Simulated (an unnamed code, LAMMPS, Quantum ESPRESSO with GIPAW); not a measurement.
# Reading the 11B spectrum of a model borate glass

The model is a borate glass of 43 atoms, B16K2O25, relaxed by DFT. Its 11B parameters were calculated by GIPAW (PBE, shifts against BF3·OEt2), field gradients by PAW.

Simulated spectrum: 11B fast MAS, 11.7 T (159.9 MHz), central transition to second order, lines broadened by 1.2 ppm; rigid lattice, with dipolar and J couplings and satellite transitions left out.

```json
{"δ (ppm)": "20.9", "intensity": "0.00"}
{"δ (ppm)": "20.1", "intensity": "0.00"}
{"δ (ppm)": "19.2", "intensity": "0.00"}
{"δ (ppm)": "18.4", "intensity": "0.00"}
{"δ (ppm)": "17.5", "intensity": "0.00"}
{"δ (ppm)": "16.7", "intensity": "0.01"}
{"δ (ppm)": "15.8", "intensity": "0.02"}
{"δ (ppm)": "15.0", "intensity": "0.07"}
{"δ (ppm)": "14.1", "intensity": "0.12"}
{"δ (ppm)": "13.3", "intensity": "0.17"}
{"δ (ppm)": "12.4", "intensity": "0.28"}
{"δ (ppm)": "11.6", "intensity": "0.49"}
{"δ (ppm)": "10.7", "intensity": "0.72"}
{"δ (ppm)": "9.9", "intensity": "0.81"}
{"δ (ppm)": "9.0", "intensity": "0.89"}
{"δ (ppm)": "8.2", "intensity": "0.93"}
{"δ (ppm)": "7.3", "intensity": "0.98"}
{"δ (ppm)": "6.8", "intensity": "1.00"}
{"δ (ppm)": "6.5", "intensity": "0.99"}
{"δ (ppm)": "5.6", "intensity": "0.94"}
{"δ (ppm)": "4.8", "intensity": "0.93"}
{"δ (ppm)": "3.9", "intensity": "0.95"}
{"δ (ppm)": "3.1", "intensity": "0.77"}
{"δ (ppm)": "2.2", "intensity": "0.53"}
{"δ (ppm)": "1.4", "intensity": "0.33"}
{"δ (ppm)": "0.5", "intensity": "0.24"}
{"δ (ppm)": "-0.3", "intensity": "0.42"}
{"δ (ppm)": "-0.9", "intensity": "0.62"}
{"δ (ppm)": "-1.2", "intensity": "0.55"}
{"δ (ppm)": "-2.0", "intensity": "0.23"}
{"δ (ppm)": "-2.9", "intensity": "0.53"}
{"δ (ppm)": "-3.0", "intensity": "0.54"}
{"δ (ppm)": "-3.7", "intensity": "0.20"}
{"δ (ppm)": "-4.6", "intensity": "0.02"}
{"δ (ppm)": "-5.4", "intensity": "0.01"}
{"δ (ppm)": "-6.3", "intensity": "0.01"}
{"δ (ppm)": "-7.1", "intensity": "0.00"}
{"δ (ppm)": "-8.0", "intensity": "0.00"}
{"δ (ppm)": "-8.7", "intensity": "0.00"}
```

Well-separated maxima, weaker and overlapping ones left out (ppm: height): 6.8: 1.00, -0.9: 0.62, -3.0: 0.54.

```tsv
line	δ_iso (ppm)	span on the shift scale (ppm)	|C_Q| (MHz)	η_Q
1	16.4	25.6	2.74	0.33
2	16.0	39.6	2.54	0.48
3	14.9	19.8	2.42	0.38
4	14.0	12.9	2.56	0.12
5	13.7	12.9	2.55	0.05
6	13.3	33.1	2.30	0.46
7	12.9	11.0	2.48	0.07
8	12.8	20.8	2.55	0.12
9	11.7	10.2	2.38	0.19
10	11.5	36.3	2.38	0.35
11	11.2	15.0	2.42	0.08
12	10.3	41.3	2.24	0.50
13	9.6	19.3	2.21	0.22
14	8.2	30.4	2.13	0.39
15	-0.8	7.0	0.23	0.36
16	-2.9	4.6	0.20	0.93
```

Q: Sort the B atoms by their surroundings.

In the model: B[3]: lines 1, 2, 3, 4, 5, 6, 7, 8, 9, 10, 11, 12, 13, 14; B[4]: lines 15, 16. The classes stand apart in shift or in quadrupolar coupling.

```tsv
atom	surroundings	further	mean bond (Å)	bridge angle (°)	δ_iso (ppm)
B6	B[3]	next 3 B	1.377	131	16.4
B5	B[3]	next 3 B	1.381	124	16.0
B15	B[3]	next 3 B	1.378	130	14.9
B13	B[3]	next 3 B	1.375	133	14.0
B14	B[3]	next 3 B	1.374	126	13.7
B16	B[3]	next 3 B	1.376	134	13.3
B8	B[3]	next 3 B	1.377	137	12.9
B1	B[3]	next 3 B	1.374	137	12.8
B11	B[3]	next 3 B	1.372	141	11.7
B10	B[3]	next 3 B	1.377	136	11.5
B4	B[3]	next 3 B	1.378	133	11.2
B7	B[3]	next 3 B	1.377	140	10.3
B3	B[3]	next 3 B	1.374	143	9.6
B2	B[3]	next 3 B	1.375	141	8.2
B9	B[4]	next 4 B	1.479	127	-0.8
B12	B[4]	next 4 B	1.480	138	-2.9
```

Higher coordination shields B: the mean shift drops by 14 ppm for each further neighbour. Planar BO3 has the far larger coupling (P_Q 2.5 against 0.2 MHz), which broadens its line and pulls it towards the narrow BO4 line, the more so the weaker the magnet. Over the 14 sites of class B[3], δ_iso falls with the mean bridging angle, by 0.33 ppm for each degree (correlation -0.79). A cell this small, quenched at 100 K/ps, samples local units but gives no reliable shares of them. Strain and the lack of motion tend to raise the couplings of tetrahedral and modifier sites above measured ones. The response used a single k-point, (¼, ¼, ¼). In tests on three oxide cells of about 25 atoms that left errors of 1 to 3.5 ppm on Si and Al, under 1 ppm on B, Li and H and 5 to 12 ppm on O (r.m.s., against a shifted 2×2×2 mesh); other nuclei were not tested. Spans missed by up to 10 ppm on Si and Al and by tens of ppm on O, so none are given for anions. The reference line of 11B has a scatter of 0.19 ppm.

Measured cost of this study's runs, whether or not they are used above (PBE, K2B16O25, 43 atoms), on shared hosts:

| program | run | k-mesh | cutoff | hardware | wall time |
| --- | --- | --- | --- | --- | --- |
| unnamed code | SCF and fields at the nuclei | 2×2×2 | 420 eV | 4 threads of Arm Neoverse V1 | 27 s |

Each time is that of one step. Some steps read the files of earlier runs, which need not all be listed here.

[Logs are printed without paths, hosts, clocks, repeated set-up lines and the standing remarks that a program may print on its own settings, such as how far it seeks lower states.]

[Hosts, paths, dates, database ids (printed as entryN), source tags and the programs' standing remarks are cut or masked in the printed files.]

[Where a shifted k mesh is named, it is that of the shielding runs; field gradients and relaxations by the unnamed code can have run on the unshifted mesh.]

[This study's Quantum ESPRESSO runs used a patched development version (8.0dev).]
